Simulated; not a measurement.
# Simulated STM of W(100)-(3x1)-Li, hollow site, part 2 of 2

Aim: Tersoff-Hamann images and vacuum spectra of W(100)-(3x1)-Li, hollow site.

Plane-wave DFT, PBE, built-in PAW (the session's first sound run).

So far. Step 2 (Relaxing the slab): The work function of the upper face is 3.65 eV.

## (3) Images and spectra (continued)

Band density in the ca plane at fractional y = 0.500, with atoms of W and Li within 0.2 Å of it.

Ten steps, logarithmic in the rise over the least value, from '0' (0.00 × 1e-2 Å⁻³) to '9' (3.85 × 1e-2 Å⁻³), each cell a mean:
```
99987655566666666667999887543211000000000000
88888777766677787777888876543210000000000000
77777888876777998877777765432110000000000000
66666898976766888966666655432100000000000000
66667888976666898976666654322100000000000000
77777788876666888877777654321100000000000000
89887666666766666777888765321100000000000000
99986555566765545567898765321100000000000000
99986655566766555667898765321100000000000000
88877777766766777777887764321100000000000000
77777889976667898976666654321100000000000000
66666898976666889966666654332100000000000000
66677888976777898876666665432110000000000000
77888888876677898777788766532110000000000000
89987666666666676677899876543210000000000000
99986555566666555668999987653211000000000000
99986655666666556678999987654321000000000000
88877777766777777888888877654321000000000000
77777889976777998887777666554321000000000000
66666898976677899976655576444321000000000000
66677889976777899976666576444321000000000000
77777788876777888887777776654321000000000000
89887666666776666778899887654321000000000000
99986555566666555678999987654211000000000000
```
Columns run along c (16.0 Å, from fractional 0.30 to 0.93 of the cell), rows up along a (9.5 Å). Atoms in or near the plane, at fractional coordinates: W at (0.40, 0.17), W at (0.40, 0.50), W at (0.40, 0.83), W at (0.53, 0.17), W at (0.53, 0.50), W at (0.53, 0.83), Li at (0.65, 0.17).

Band density in the ca plane at fractional y = 0.500, with atoms of W and Li within 0.2 Å of it.

Ten steps, logarithmic in the rise over the least value, from '0' (0.00 Å⁻³) to '9' (0.13 Å⁻³), each cell a mean:
```
78876655566666655667888766542210000000000000
77777776776667776777777765432110000000000000
66678998987667998987766654322100000000000000
55677899986666899977665554321100000000000000
56677999986667999977665544321100000000000000
66778888887667888887766554321000000000000000
77777655666666655677777654321000000000000000
78876544556666544567887654321000000000000000
78876654566666545667787654321000000000000000
77777776776667766777776654321000000000000000
66678998987667998987766554321000000000000000
55677899986666899976665544321100000000000000
56677999986667999977666554321100000000000000
67778888886667887887777655432100000000000000
77777655666666665677787765432110000000000000
88876544556666545567888776543210000000000000
78876555566666545677888776543211000000000000
77777776776667776888777766543211000000000000
66678998987667998987766655443211000000000000
56677899986666899977665476343221000000000000
56677999986667999987765565443221000000000000
66778888887667887888777665543211000000000000
77777655666666655778888776543211000000000000
88876544556666545667888776543210000000000000
```
Columns run along c (16.0 Å, from fractional 0.30 to 0.93 of the cell), rows up along a (9.5 Å). Atoms in or near the plane, at fractional coordinates: W at (0.40, 0.17), W at (0.40, 0.50), W at (0.40, 0.83), W at (0.53, 0.17), W at (0.53, 0.50), W at (0.53, 0.83), Li at (0.65, 0.17).

By hand: a state at energy E under a flat barrier decays with κ = 0.512 √(barrier in eV) Å⁻¹. For the window at +0.05 V the mean barrier is 3.65 − (+0.03) = 3.63 eV, so κ = 0.98 Å⁻¹ for states at the zone centre; the fit gives 1.01 Å⁻¹. It is larger, as for states with momentum along the surface, which decay faster.

Over the biases and setpoints the corrugation runs from 0.66 to 1.2 Å.

## (4) A changed input

A run with a changed input: it repeats the earlier run that gave the images with kpoints.mp_grid.grid from [8, 20, 1] to [2, 5, 1]; its output block differs too.

input.yaml reads:

```yaml
crystal:
  lattice:
    - [9.48, 0.0, 0.0]
    - [0.0, 3.16, 0.0]
    - [0.0, 0.0, 25.2574209661]
  atoms:
    - { symbol: W, position: [1.7e-09, 0.0, 0.3365347559] }
    - { symbol: W, position: [0.3333333317, 0.0, 0.3365347559] }
    - { symbol: W, position: [0.6666666667, 0.0, 0.3365347559] }
    - { symbol: W, position: [0.1666666667, 0.5, 0.3990906282] }
    - { symbol: W, position: [0.5000000017, 0.5, 0.3990906282] }
    - { symbol: W, position: [0.8333333317, 0.5, 0.3990906282] }
    - { symbol: W, position: [0.0011835547, 0.0, 0.4620805617] }
    - { symbol: W, position: [0.3321497787, 0.0, 0.4620805617] }
    - { symbol: W, position: [0.6666666667, 0.0, 0.4612952144] }
    - { symbol: W, position: [0.1666666667, 0.5, 0.5281399212] }
    - { symbol: W, position: [0.5008865489, 0.5, 0.5255079855] }
    - { symbol: W, position: [0.8324467844, 0.5, 0.5255079855] }
    - { symbol: W, position: [-0.0103963297, 0.0, 0.5842889276] }
    - { symbol: W, position: [0.343729663, 0.0, 0.5842889276] }
    - { symbol: W, position: [0.6666666667, 0.0, 0.5836091289] }
    - { symbol: Li, position: [0.1666666667, 0.5, 0.6514865798] }
kpoints:
  mp_grid: { grid: [2, 5, 1] }
hamiltonian:
  xc: pbe
scf:
  occupations: { method: fermi_dirac, width: 0.05 }
  convergence: { dr2_threshold: 1.0e-09 }
  n_extra_bands: 31
efield:
  axis: 3
  dipole_correction: true
  ramp_position: 0.97
  ramp_width: 0.06
output:
  band_densities: [{ e_range: [-0.4, 0] }, { e_range: [0, 0.4] }]
  write_potential: true
  write_density: true
  volumetric_format: npy
```

On the command line:

```bash
$ dft run input.yaml --threads 4 --pin off --max-ram 6144MiB --backend cpu --events-out ev --progress --plain --runs-dir out
```

Run time: 17 s. Hardware: 4 threads of Intel Xeon Platinum 8488C (Sapphire Rapids), shared host; peak memory 2.3 GiB; 67 s of CPU time.

| quantity | this run | earlier run | difference |
| --- | --- | --- | --- |
| work function, upper face (eV) | 3.641 | 3.653 | -0.012 |
| work function, lower face (eV) | 4.232 | 4.228 | 0.0044 |
| dipole along the normal (e·Å) | 0.09793 | 0.09514 | 0.0028 |
| decay constant at -0.4 V (Å⁻¹) | 1.052 | 1.046 | 0.0066 |
| corrugation at -0.4 V, setpoint from 3.5 Å (Å) | 0.9877 | 0.8991 | 0.089 |
| decay constant at +0.4 V (Å⁻¹) | 1.003 | 0.9957 | 0.0072 |
| corrugation at +0.4 V, setpoint from 3.5 Å (Å) | 0.6487 | 0.7799 | -0.13 |

What moves beyond 0.01 in its unit (for the dipole 0.5 % and 5e-5 e·Å, for corrugations under 0.1 Å a tenth of their size): corrugation at +0.4 V, setpoint from 3.5 Å (-0.131 Å), corrugation at -0.4 V, setpoint from 3.5 Å (+0.0886 Å), dipole along the normal (+0.00279 e·Å) and work function, upper face (-0.0125 eV).

The change shows in the results, which are not taken further.

## (5) A changed input

Another changed input: it repeats the earlier run that gave the images with scf.eigensolver.kind to davidson, basis.precision to f64, scf.occupations.width from 0.05 removed and scf.occupations.method from fermi_dirac to tetrahedron; its output block differs too.

input.yaml, as its differences from that of step 4:

```diff
@@ -23,3 +23,3 @@
 kpoints:
-  mp_grid: { grid: [2, 5, 1] }
+  mp_grid: { grid: [8, 20, 1] }
 hamiltonian:
@@ -27,5 +27,6 @@
 scf:
-  occupations: { method: fermi_dirac, width: 0.05 }
+  occupations: { method: tetrahedron }
   convergence: { dr2_threshold: 1.0e-09 }
   n_extra_bands: 31
+  eigensolver: { kind: davidson }
 efield:
@@ -40 +41,3 @@
   volumetric_format: npy
+basis:
+  precision: f64
```

It took 11 min on 4 threads; peak memory 3.9 GiB.

This step gave:

```
work function, upper face      : 3.649 eV
work function, lower face      : 4.210 eV
dipole along the normal        : 0.09288 e·Å
decay constant at +0.4 V       : 0.9953 Å⁻¹
step between the vacuum levels : -0.5611 eV
```

Tip height over the top atom over a1 and a2. Constant current at the density 2.266e-05 e/Å^3, sample bias -0.4 V.

Values in Å, 12 rows by 16 columns, each cell a mean:
```
3.67 3.76 3.82 3.82 3.76 3.64 3.48 3.31 3.11 2.99 2.94 2.96 3.05 3.22 3.41 3.57
3.66 3.76 3.81 3.81 3.76 3.64 3.48 3.31 3.11 2.99 2.94 2.96 3.05 3.22 3.41 3.57
3.66 3.75 3.81 3.80 3.75 3.63 3.48 3.31 3.11 2.99 2.94 2.96 3.05 3.22 3.41 3.57
3.65 3.75 3.80 3.79 3.74 3.63 3.47 3.30 3.11 2.99 2.94 2.96 3.05 3.22 3.40 3.56
3.65 3.74 3.79 3.79 3.74 3.62 3.47 3.30 3.11 2.99 2.94 2.96 3.05 3.22 3.40 3.56
3.64 3.74 3.79 3.78 3.73 3.62 3.47 3.30 3.11 2.99 2.94 2.96 3.05 3.22 3.40 3.56
3.65 3.74 3.79 3.78 3.73 3.62 3.47 3.30 3.11 2.99 2.94 2.96 3.05 3.22 3.40 3.56
3.65 3.74 3.79 3.79 3.74 3.62 3.47 3.30 3.11 2.99 2.94 2.96 3.05 3.22 3.40 3.56
3.65 3.75 3.80 3.80 3.75 3.63 3.47 3.31 3.11 2.99 2.94 2.96 3.05 3.22 3.40 3.56
3.66 3.76 3.81 3.81 3.75 3.63 3.48 3.31 3.11 2.99 2.94 2.96 3.05 3.22 3.41 3.57
3.66 3.76 3.82 3.81 3.76 3.64 3.48 3.31 3.11 2.99 2.94 2.96 3.05 3.22 3.41 3.57
3.67 3.77 3.82 3.82 3.76 3.64 3.48 3.31 3.11 2.99 2.94 2.96 3.05 3.22 3.41 3.57
```
Columns: a1 from 0 to 0.984; rows upwards: a2 from 0 to 0.958.

Tip height over the top atom over a1 and a2. Constant current at the density 2.243e-05 e/Å^3, sample bias +0.4 V.

Ten even steps from '_' (3.01 Å) to '@' (3.79 Å):
```
%%@@@@@@@@@@@@%%##++==::..________..--==**##
%%@@@@@@@@@@@@%%##++==::..________..--==**##
%%@@@@@@@@@@@@%%##++==::..________..--==**##
%%%%@@@@@@@@@@%%##++==::..________..--==**##
%%%%@@@@@@@@@@%%##++==::..________..--==**##
%%%%@@@@@@@@%%%%##++==::..________..--==**##
%%%%@@@@@@@@%%%%**++==::..________..--==**##
##%%@@@@@@@@%%%%**++==::..________..--==**##
##%%@@@@@@@@%%%%**++==::..________..--==**##
##%%@@@@@@@@%%%%**++--::..________..--==**##
##%%@@@@@@@@%%%%**++--::..________..--==**##
##%%@@@@@@@@%%%%**++--::..________..--==**##
##%%@@@@@@@@%%%%**++--::..________..--==**##
##%%@@@@@@@@%%%%**++--::..________..--==**##
##%%@@@@@@@@%%%%**++==::..________..--==**##
##%%@@@@@@@@%%%%**++==::..________..--==**##
%%%%@@@@@@@@%%%%**++==::..________..--==**##
%%%%@@@@@@@@%%%%##++==::..________..--==**##
%%%%@@@@@@@@@@%%##++==::..________..--==**##
%%%%@@@@@@@@@@%%##++==::..________..--==**##
%%@@@@@@@@@@@@%%##++==::..________..--==**##
%%@@@@@@@@@@@@%%##++==::..________..--==**##
%%@@@@@@@@@@@@%%##++==::..________..--==**##
%%@@@@@@@@@@@@%%##++==::..________..--==**##
```
Columns: a1 from 0 to 0.984; rows upwards: a2 from 0 to 0.958.

| quantity | this run | earlier run | difference |
| --- | --- | --- | --- |
| work function, upper face (eV) | 3.649 | 3.653 | -0.0039 |
| work function, lower face (eV) | 4.210 | 4.228 | -0.018 |
| dipole along the normal (e·Å) | 0.09288 | 0.09514 | -0.0023 |
| decay constant at -0.4 V (Å⁻¹) | 1.046 | 1.046 | -1.7e-4 |
| corrugation at -0.4 V, setpoint from 3.5 Å (Å) | 0.8988 | 0.8991 | -2.8e-4 |
| decay constant at +0.4 V (Å⁻¹) | 0.9953 | 0.9957 | -4.4e-4 |
| corrugation at +0.4 V, setpoint from 3.5 Å (Å) | 0.7785 | 0.7799 | -0.0014 |

What moves beyond 0.01 in its unit (for the dipole 0.5 % and 5e-5 e·Å, for corrugations under 0.1 Å a tenth of their size): dipole along the normal (-0.00226 e·Å) and work function, lower face (-0.0176 eV).

## (6) Summary of results

```
work function                                                          : 3.65 eV
filled states, sample bias -0.05 V, setpoint the mean density at 3.5 Å : corrugation 0.66 Å, highest 1.6 Å off the nearest upper atom (Li)
filled states, sample bias -0.4 V, setpoint the mean density at 3.5 Å  : corrugation 0.90 Å, highest 1.6 Å off the nearest upper atom (Li)
filled states, sample bias -1.2 V, setpoint the mean density at 3.5 Å  : corrugation 0.92 Å, highest 1.6 Å off the nearest upper atom (Li)
empty states, sample bias +0.05 V, setpoint the mean density at 3.5 Å  : corrugation 0.85 Å, highest 1.6 Å off the nearest upper atom (Li)
empty states, sample bias +0.4 V, setpoint the mean density at 3.5 Å   : corrugation 0.78 Å, highest 1.6 Å off the nearest upper atom (Li)
empty states, sample bias +1.2 V, setpoint the mean density at 3.5 Å   : corrugation 1.2 Å, highest 1.6 Å off the nearest upper atom (Li)
```

What this shows: The bright spots lie over a site between the upper atoms in the filled states and over a site between the upper atoms in the empty states, with corrugations from 0.66 to 1.2 Å. Between 3 and 5 Å the density falls as exp(−2κz) with κ from 0.94 to 1.06 Å⁻¹, so the current drops by a factor of 6.6 to 8.3 per ångström. Windows of 0.1 eV or less hold few states of the mesh, so their images are sensitive to sampling. The Tersoff-Hamann model takes an s-wave tip and leaves out forces between tip and sample. The in-plane cell was held at the value typed in, not relaxed. Spin-orbit coupling is left out, which matters for the bands of elements this heavy.

[Logs are printed without paths, hosts, clocks, repeated set-up lines and the standing remarks that a program may print on its own settings, such as how far it seeks lower states.]

[Hosts, paths, dates, database ids (printed as entryN), source tags and the programs' standing remarks are cut or masked in the printed files.]
